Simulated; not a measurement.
# Amorphous SiO1.8 (140 atoms): cheaper and dearer calculations compared, part 2 of 3

Aim: see how far forces, energy and pressure of amorphous SiO1.8 (140 atoms) move when the settings change, and what each change costs. A setting counts as converged where the r.m.s. difference of forces stays under 1 % of the r.m.s. force.

Kohn-Sham DFT, PBE, PAW (set soft_2), plane waves.

The cell: 50 Si and 90 O. The quench rate of 100 K/ps is orders of magnitude faster than experiment. The starting topology of bonds comes from the classical model. Only the Γ point is sampled in the main run, in a cell whose shortest periodic width is 13 Å.

So far. Step 4 (Support functions high): The refusal is over memory: the job needs 16.55 GiB where 15.50 GiB were allowed. Step 5 (Functional LDA): Forces differ from the reference by 177 meV/Å r.m.s., 9.7 % of their size; the pressure by -5.6 GPa.

## (6) Functional RPBE

This functional strengthens the gradient correction of exchange, which tends to weaken binding against PBE.

This step: Kohn-Sham DFT, RPBE, PAW (set soft_2), plane waves.

input.yaml reads:

```yaml
crystal:
  lattice:
    - [13.0955, 0.0, 0.0]
    - [0.0, 13.0955, 0.0]
    - [0.0, 0.0, 13.0955]
  atoms:
    [... the 140 atom lines of step 2 ...]
kpoints:
  mp_grid: { grid: [1, 1, 1] }
hamiltonian:
  xc: rpbe
scf:
  occupations: { method: gaussian, width: 0.05 }
output:
  forces: true
  stress: true
  populations: true
  dos:
    method: { smearing: { sigma: 0.15 } }
    de: 0.1
    projected: { site_lists: { O: [O], Si: [Si] } }
  eigenvalues: true
```

The run is started by

```
$ dft run input.yaml --threads 8 --pin off --max-ram 15872MiB --backend cpu --events-out ev --progress --plain --runs-dir out
```

Numbers of over 12 decimals in the logs are rounded to 6 here.

Log:

```text
[...]
Crystal: 140 atoms, lattice volume = 2245.775 Å³
Basis set: ecut = 420 eV, 43819 PW (Γ), exchange–correlation on 180×180×180 points (8 copies of the dense FFT grid, shifted against one another)
Bands: 510, of which v1, the nominal top of the filled ones, is band 370 counted from 1 (369 counted from 0)
Symmetry: 1 space group operations
[...]
k-points: 1
[...]
SCF iter   1: F=—  HF=-83232.871609 eV  |F-HF|=—  |Δ(HF+E_count)|=         —  Δρ=1.35e-2  dr2=1.40e1  ethr=1.77e-3  ⟨swp⟩=6.0  Hψ=2466  notcnv=0  defer=60
[...]
SCF iter  20: F=—  HF=-83231.429920 eV  |F-HF|=—  |Δ(HF+E_count)|=   1.40e-7  Δρ=3.24e-6  dr2=2.96e-7  ethr=2.46e-10  ⟨swp⟩=2.0  Hψ=669  notcnv=0  defer=129
SCF iter  21: F=-83231.429920 eV  HF=-83231.429920 eV  |F-HF|=1.03e-8  |Δ(HF+E_count)|=   1.56e-7  Δρ=1.53e-6  dr2=6.43e-8  ethr=1.35e-11  ⟨swp⟩=16.0  Hψ=3008  notcnv=0
SCF 1 converged in 21 iterations: F = -83231.429920 eV  dr2 = 6.43e-8
[...]
SCF converged after 21 iterations
Free energy (F): -83231.429920 eV
[...]
Internal energy: -83231.414130 eV  (E = F + TS)
E sigma→0 (E₀):  -83231.422025 eV
Entropy (-TS):   -0.015791 eV (-0.113 meV/atom)
Fermi energy:    5.197781 eV
[...]
Σ components = -83231.429920   (vs F -83231.429920, Δ=0.00e0)
--- Forces (eV/Å), atoms counted from 1 ---
  atom   1  Si     0.68600317     1.16639580     1.49170934
  atom   2  Si    -0.81976864     3.68281841    -5.48859426
  atom   3  Si    -3.43853102    -0.50761823     1.56846150
  atom   4  Si     2.02069457    -2.84287623     0.34445040
[...]
atom 140  O      1.59863845     2.35443315    -0.34766191
  max |Σ_I F_I| component: 1.02e-4 eV/Å
--- Stress (GPa, compression-positive) ---
        3.863980      -0.425633      -0.887922
       -0.425632       2.962670       1.202303
       -0.887922       1.202302       5.131196
  P = ⅓ Tr σ = 3.9859 GPa (39.859 kbar)
--- Band table (eV) ---
[...]
--- Löwdin populations: 140 sites ---
  site symbol       q [e]
     0     Si      2.2826
     1     Si      2.4040
     2     Si      2.7989
[...]
139      O      6.8020
  spilling = 0.014376 (of n_electrons = 740.000000)
```

It took 21 s on 8 threads of Intel Xeon Platinum 8488C (Sapphire Rapids), shared host; peak memory 3.2 GiB; 2.6 min of CPU time.

Forces differ from the reference by 74 meV/Å r.m.s., 4.1 % of their size; the pressure by +2.4 GPa.

## (7) K-mesh 2×2×2

A denser mesh tests the sampling of the Brillouin zone.

This step: Kohn-Sham DFT, PBE, PAW (set soft_2), plane waves.

input.yaml, the sections that differ from step 6:

```yaml
kpoints:
  mp_grid: { grid: [2, 2, 2] }
hamiltonian:
  xc: pbe
output:
  forces: true
  stress: true
  populations: intrinsic
  dos:
    method: { smearing: { sigma: 0.1 } }
    de: 0.1
    projected: { site_lists: { O: [O], Si: [Si] } }
  eigenvalues: true
# crystal, scf: as in step 6
```

Log:

```text
[...]
Crystal: 140 atoms, lattice volume = 2245.775 Å³
Basis set: ecut = 420 eV, 43819 PW (Γ), exchange–correlation on 180×180×180 points (8 copies of the dense FFT grid, shifted against one another)
Bands: 510, of which v1, the nominal top of the filled ones, is band 370 counted from 1 (369 counted from 0)
Symmetry: 1 space group operations
[...]
k-points: 8
[...]
SCF iter   1: F=—  HF=-82921.359886 eV  |F-HF|=—  |Δ(HF+E_count)|=         —  Δρ=1.26e-2  dr2=1.27e1  ethr=1.77e-3  ⟨swp⟩=6.0  Hψ=19688  notcnv=0  defer=485
[...]
SCF iter  25: F=—  HF=-82920.032416 eV  |F-HF|=—  |Δ(HF+E_count)|=   5.51e-8  Δρ=2.09e-6  dr2=1.62e-7  ethr=8.23e-11  ⟨swp⟩=2.0  Hψ=5358  notcnv=0  defer=1029
SCF iter  26: F=-82920.032416 eV  HF=-82920.032416 eV  |F-HF|=2.99e-8  |Δ(HF+E_count)|=   8.88e-9  Δρ=1.41e-6  dr2=6.07e-8  ethr=1.35e-11  ⟨swp⟩=15.2  Hψ=22998  notcnv=0
SCF 1 converged in 26 iterations: F = -82920.032416 eV  dr2 = 6.07e-8
[...]
SCF converged after 26 iterations
Free energy (F): -82920.032416 eV
[...]
Internal energy: -82920.005218 eV  (E = F + TS)
E sigma→0 (E₀):  -82920.018817 eV
Entropy (-TS):   -0.027197 eV (-0.194 meV/atom)
Fermi energy:    5.000156 eV
[...]
Σ components = -82920.032416   (vs F -82920.032416, Δ=0.00e0)
--- Forces (eV/Å), atoms counted from 1 ---
  atom   1  Si     0.68321657     1.17719517     1.41791221
  atom   2  Si    -0.72680973     3.72371573    -5.52183893
  atom   3  Si    -3.21151988    -0.43664968     1.37274799
  atom   4  Si     1.92021998    -2.81658543     0.33011125
[...]
atom 140  O      1.54495402     2.04412375    -0.32085568
  max |Σ_I F_I| component: 6.66e-5 eV/Å
--- Stress (GPa, compression-positive) ---
        1.451054      -0.450242      -0.963184
       -0.450241       0.509610       1.141564
       -0.963184       1.141564       2.682875
  P = ⅓ Tr σ = 1.5478 GPa (15.478 kbar)
--- Band table (eV; the first three rows and the last of 8) ---
[...]
--- intrinsic populations: 140 sites ---
  site symbol       q [e]
     0     Si      2.3199
     1     Si      2.4466
     2     Si      2.8379
[...]
139      O      6.9051
  spilling = 0.000000 (of n_electrons = 740.000000)
```

Run time: 3.4 min. Hardware: 8 threads; peak memory 12 GiB; 26 min of CPU time.

The program notes that it cut back its work space to fit the memory limit.

Forces differ from the reference by 44 meV/Å r.m.s., 2.4 % of their size, over a tolerance of 1 %; the energy by -1.1 meV/atom. It took 3.4 min and 26 cycles; the reference's time can't be set against it, since the two runs asked for unlike analyses. This is the tighter run, so the reference isn't converged in this setting (nor is this run shown to be).

## (8) Another try, on a changed input

The input is spoilt on purpose; the run shows how that looks.

input.yaml, the sections that differ from step 7:

```yaml
kpoints:
  mp_grid: { grid: [1, 1, 1] }
scf:
  occupations: { method: gaussian, width: 0.05 }
  max_iter: 60
output:
  forces: true
basis:
  ecutwfc: "20 eV"
# crystal, hamiltonian: as in step 7
```

Log:

```text
Warning: basis.ecutwfc = 20 eV is below the records' recommended 420 eV, and the density's cutoff is lower with it unless basis.ecutrho_ratio is high enough to keep the records' density cutoff: compare with a run at a higher cutoff
[...]
Crystal: 140 atoms, lattice volume = 2245.775 Å³
Basis set: ecut = 20 eV, 461 PW (Γ), exchange–correlation on 40×40×40 points (8 copies of the dense FFT grid, shifted against one another)
Bands: 461, of which v1, the nominal top of the filled ones, is band 370 counted from 1 (369 counted from 0)
Symmetry: 1 space group operations
[...]
k-points: 1
[...]
SCF iter   1: F=—  HF=-73713.539073 eV  |F-HF|=—  |Δ(HF+E_count)|=         —  Δρ=7.11e-1  dr2=1.99e4  ethr=1.77e-3  ⟨swp⟩=1.0  Hψ=461  notcnv=0
[...]
SCF iter  15: F=-59942.068805 eV  HF=-59942.068805 eV  |F-HF|=2.00e-7  |Δ(HF+E_count)|=   1.81e-6  Δρ=1.78e-6  dr2=2.73e-7  ethr=1.35e-10  ⟨swp⟩=1.0  Hψ=1107  notcnv=0
SCF 1 converged in 15 iterations: F = -59942.068805 eV  dr2 = 2.73e-7
[...]
SCF converged after 15 iterations
Free energy (F): -59942.068805 eV
[...]
Internal energy: -59942.068171 eV  (E = F + TS)
E sigma→0 (E₀):  -59942.068488 eV
Entropy (-TS):   -0.000633 eV (-0.005 meV/atom)
Fermi energy:    34.855670 eV
[...]
--- Forces (eV/Å), atoms counted from 1 ---
  atom   1  Si   -30.40625803    -0.49081351   -19.98124413
  atom   2  Si   -26.00522976     7.82957896    75.08422886
  atom   3  Si   -26.17926901   -51.94812586    54.96714702
  atom   4  Si     9.84708267   -97.20273415    33.54355372
  atom   5  Si   -15.95522152   -35.00420326   -15.99830012
  atom   6  Si   -11.64150733   -31.62892976   -35.57578332
  atom   7  Si    19.29521509   -10.96043826    11.74697255
  atom   8  Si    17.00637695     1.62625502   -16.43524275
  atom   9  Si    13.19104338   -25.71790621   -14.64525299
  atom  10  Si     6.59378982    21.00282566   -57.88653060
  atom  11  Si   -12.91966878   -18.94196322     7.72336968
  atom  12  Si   -30.70810137   -10.80716611    46.42882324
  atom  13  Si    18.36506216    -9.54717109    47.05649200
  atom  14  Si    11.74261216    57.93421668    21.58921534
[...]
atom 139  O    -64.22885636   -69.12640101    59.47017707
  atom 140  O     42.36009045   131.54961995   -95.04060066
  max |Σ_I F_I| component: 1.48e-1 eV/Å
```

Run time: 1.4 s. Hardware: 8 threads; peak memory 0.44 GiB.

The program notes that the cutoff lies under the one recommended for these potentials and the forces don't sum to zero within tolerance.

The SCF closed, but on a changed input, so its numbers are not taken as the system's.

The fault in the input: a cutoff far too low (basis.ecutwfc = "20 eV"). The fix is to take out basis.ecutwfc.

Against the plane-wave single point:

- r.m.s. difference of force components: 58830 meV/Å
- longest difference of force vectors: 205500 meV/Å
- force difference over r.m.s. force: 3226 %

Runs without a result: support functions high (refused); support functions high (refused).

## (9) All settings compared

Differences are against the plane-wave reference (Kohn-Sham DFT, PBE, PAW (set soft_2), plane waves), whose r.m.s. force component is 1.82 eV/Å. Energies are set beside the reference only for runs with its functional, potentials and electron count. Times are for 8 threads of Intel Xeon Platinum 8488C (Sapphire Rapids), shared host. The reference's time includes ELF and grids, which some other runs skip.

| run | Δ force, r.m.s. (meV/Å) | share of r.m.s. force (%) | Δ energy (meV/atom) | Δ pressure (GPa) | cycles | time | host memory (GiB) |
| --- | --- | --- | --- | --- | --- | --- | --- |
| reference | - | - | - | - | 20 | 21 s | 3.2 |
| functional LDA | 177 | 9.70 | - | -5.58 | 18 | 20 s | 3.0 |
| functional RPBE | 74.1 | 4.06 | - | 2.43 | 21 | 21 s | 3.2 |
| k-mesh 2×2×2 | 43.9 | 2.41 | -1.07 | -0.0089 | 26 | 3.4 min | 12 |

## (10) The reference in detail

The comparisons rest on this run, so its electronic structure is set out here.

Neighbours are counted within 2.16 Å (O-Si), 2.51 Å (Si-Si).

Length of the force by element and coordination:

| element | coordination | atoms | mean length of the force (eV/Å) | spread | least | most |
| --- | --- | --- | --- | --- | --- | --- |
| O | all | 90 | 2.34 | 1.61 | 0.352 | 7.85 |
| O | 2 | 80 | 2.34 | 1.67 | 0.352 | 7.85 |
| O | 3 | 10 | 2.30 | 0.956 | 0.561 | 3.39 |
| Si | all | 50 | 3.44 | 1.26 | 1.08 | 6.65 |
| Si | 3 | 9 | 3.04 | 1.02 | 1.44 | 5.29 |
| Si | 4 | 36 | 3.49 | 1.21 | 1.08 | 5.69 |
| Si | 5 | 5 | 3.79 | 1.75 | 2.00 | 6.65 |

Löwdin charges by element and coordination (they lack the spilled electrons, 0.076 e an atom on average):

| element | coordination | atoms | mean charge (e) | spread | least | most |
| --- | --- | --- | --- | --- | --- | --- |
| O | all | 90 | -0.755 | 0.0269 | -0.833 | -0.696 |
| O | 2 | 80 | -0.760 | 0.0241 | -0.833 | -0.708 |
| O | 3 | 10 | -0.717 | 0.0132 | -0.734 | -0.696 |
| Si | all | 50 | 1.57 | 0.189 | 1.03 | 1.77 |
| Si | 3 | 9 | 1.36 | 0.129 | 1.12 | 1.52 |
| Si | 4 | 36 | 1.62 | 0.163 | 1.03 | 1.77 |
| Si | 5 | 5 | 1.61 | 0.176 | 1.27 | 1.75 |

Density of states as counts of states in windows of 1 eV (from the Fermi level), total and the larger projections:

| from (eV) | to (eV) | total | O p | Si p | Si s |
| --- | --- | --- | --- | --- | --- |
| -14 | -13 | 17.8 | 11.8 | 1.1 | 4.2 |
| -13 | -12 | 24.0 | 15.9 | 1.7 | 5.4 |
| -12 | -11 | 31.1 | 21.8 | 3.4 | 4.7 |
| -11 | -10 | 41.2 | 30.7 | 6.5 | 2.7 |
| -10 | -9 | 46.7 | 36.2 | 8.3 | 1.1 |
| -9 | -8 | 44.2 | 35.0 | 7.3 | 0.6 |
| -8 | -7 | 56.4 | 47.3 | 6.1 | 0.4 |
| -7 | -6 | 86.3 | 76.8 | 5.6 | 0.4 |
| -6 | -5 | 85.5 | 79.1 | 3.4 | 0.3 |
| -5 | -4 | 52.8 | 48.7 | 2.2 | 0.5 |
| -4 | -3 | 31.8 | 28.7 | 1.5 | 0.6 |
| -3 | -2 | 14.6 | 12.6 | 0.9 | 0.5 |
| -2 | -1 | 8.2 | 5.9 | 0.6 | 1.1 |
| -1 | 0 | 14.6 | 4.7 | 2.6 | 4.7 |
| 0 | 1 | 23.2 | 4.3 | 10.7 | 4.8 |
| 1 | 2 | 23.4 | 3.5 | 10.1 | 5.3 |
| 2 | 3 | 34.6 | 4.6 | 15.8 | 6.1 |
| 3 | 4 | 48.1 | 6.1 | 22.9 | 5.8 |
| 4 | 5 | 54.4 | 6.6 | 24.0 | 5.6 |

The curve was stored every 0.100 eV, coarse against its broadening of 0.08 eV, so these counts are rough.

Between -26 and -14 eV lie 182 more states.

The levels nearest the highest filled one (over half full), pooled over k-points and spins:

| level less the highest filled one (eV) | occupation |
| --- | --- |
| -0.595 | 2 |
| -0.402 | 2 |
| -0.284 | 2 |
| -0.101 | 2 |
| -0.0098 | 1.97 |
| 0 | 1.93 |
| 0.122 | 0.103 |
| 0.234 | 0 |
| 0.269 | 0 |
| 0.320 | 0 |
| 0.381 | 0 |
| 0.470 | 0 |

Electrostatic potential energy in the ac plane at fractional y = 0.407, with atoms of Si and O within 0.2 Å of it. With pseudopotentials it is smooth inside the atoms' cores, unlike the true potential.

Ten even steps from '0' (-47 eV) to '9' (10 eV), each cell a mean:
```
9999999999999999999999999999999999999
8777899999999999999999999999999999999
6211589999999999999999999999999999998
4000278999999998888999999999999999998
5423689999999987667534899999999999854
4888899888887566446312788998889877521
8999998754562015667877888873136511456
9999987300044248888999888873246300268
9999987400158999999999999999998744689
9999998534688999999999999999999731389
9988885103899999999999999999999720279
8864235225999999999999999999999976788
8740004789999986678999999999999988788
8863126899999720037899999999999998888
9987325899998610016899999999999999999
9996103788975553368899999999999999999
9999756545620158888999999999999999999
9999985202653489988888999999999999999
9999987545789999875346899999952379999
9999999888899999850002689999830169999
9999999999999999862013789999987899999
9999999999999999986567899999999999999
9999999999999999985479999999999999999
9999999999999999998899999999999999999
```
Columns run along a (13.1 Å; values clipped at the 3rd and 97th percentile), rows up along c (13.1 Å). Atoms in or near the plane, at fractional coordinates: Si at (0.42, 0.40), Si at (0.53, 0.17), Si at (0.06, 0.85), Si at (0.25, 0.66), O at (0.21, 0.55), O at (0.14, 0.35), O at (0.34, 0.30), O at (0.76, 0.70), O at (0.90, 0.57), O at (0.36, 0.71), O at (0.82, 0.19).

[end of part 2 of 3]

[Logs are printed without paths, hosts, clocks, repeated set-up lines and the standing remarks that a program may print on its own settings, such as how far it seeks lower states.]

[Hosts, paths, dates, database ids (printed as entryN), source tags and the programs' standing remarks are cut or masked in the printed files.]
